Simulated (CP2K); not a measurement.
Consider isoxazole at its PBE geometry (Å).

```xyz
8

C     0.0864    0.7109   -0.3211
C    -1.0872    0.1171    0.0397
O    -0.8536   -1.1115    0.5610
N     0.5416   -1.3543    0.5499
C     1.0667   -0.2615    0.0254
H     0.2290    1.6895   -0.7620
H    -2.1289    0.4172   -0.0030
H     2.1460   -0.2074   -0.0898
```

Method: CP2K XAS_TDP, all-electron GAPW, PBEh(45%), aug-cc-pVDZ, TDA, GW2X-corrected core level, no relativity.

Where do the C K-edge lines lie, and how strong are they?

Leading lines: C1 288.10 eV, C2 288.38 eV and C5 288.11 eV. The leading line of an atom is its first one with 35 % of the strongest within 2.5 eV of its lowest line over the strength cut. Core ionisation energies at this level: C2 294.13, C5 293.45 and C1 292.54 eV.

The first six lines of each atom with a strength over 0.0015:

| atom | energy (eV) | states | strength, one atom | above the computed threshold |
| --- | --- | --- | --- | --- |
| C1 (bonded to 2 C and H) | 288.10 | 1 | 0.0367 |  |
|  | 289.85 | 1 | 0.0156 |  |
|  | 290.43 | 1 | 0.0104 |  |
|  | 291.72 | 1 | 0.0023 |  |
|  | 292.08 | 1 | 0.0022 |  |
|  | 292.20 | 1 | 0.0059 |  |
| C2 (bonded to C, O and H) | 288.38 | 1 | 0.0566 |  |
|  | 291.98 | 1 | 0.0155 |  |
|  | 292.75 | 1 | 0.0032 |  |
|  | 292.86 | 1 | 0.0104 |  |
|  | 293.07 | 1 | 0.0048 |  |
|  | 293.67 | 1 | 0.0036 |  |
| C5 (bonded to C, N and H) | 288.11 | 1 | 0.0515 |  |
|  | 291.32 | 1 | 0.0090 |  |
|  | 291.42 | 1 | 0.0117 |  |
|  | 292.39 | 1 | 0.0020 |  |
|  | 292.70 | 1 | 0.0017 |  |
|  | 293.08 | 1 | 0.0028 |  |

Lines are vertical, at one geometry, with no vibrational structure. GW2X ionisation energies and lines can be off by 1 to 2 eV either way, and a good line position may hide errors that cancel. These values hold no scalar relativity, about 0.1 eV for C 1s. Rydberg lines, and the discretised continuum above threshold, depend on the basis and the box.

Run time: 25 s on 2 threads of Arm Neoverse V1, shared host (CP2K, core-level spectrum, PBEh(45%), all-electron, C3H3NO, 8 atoms, basis aug-cc-pVDZ).

[Banner, clock and machine lines of the logs are left out without a mark of their own.]

[Logs are printed without paths, hosts, clocks, repeated set-up lines and the standing remarks that a program may print on its own settings, such as how far it seeks lower states.]

[Hosts, paths, dates, database ids (printed as entryN), source tags and the programs' standing remarks are cut or masked in the printed files.]
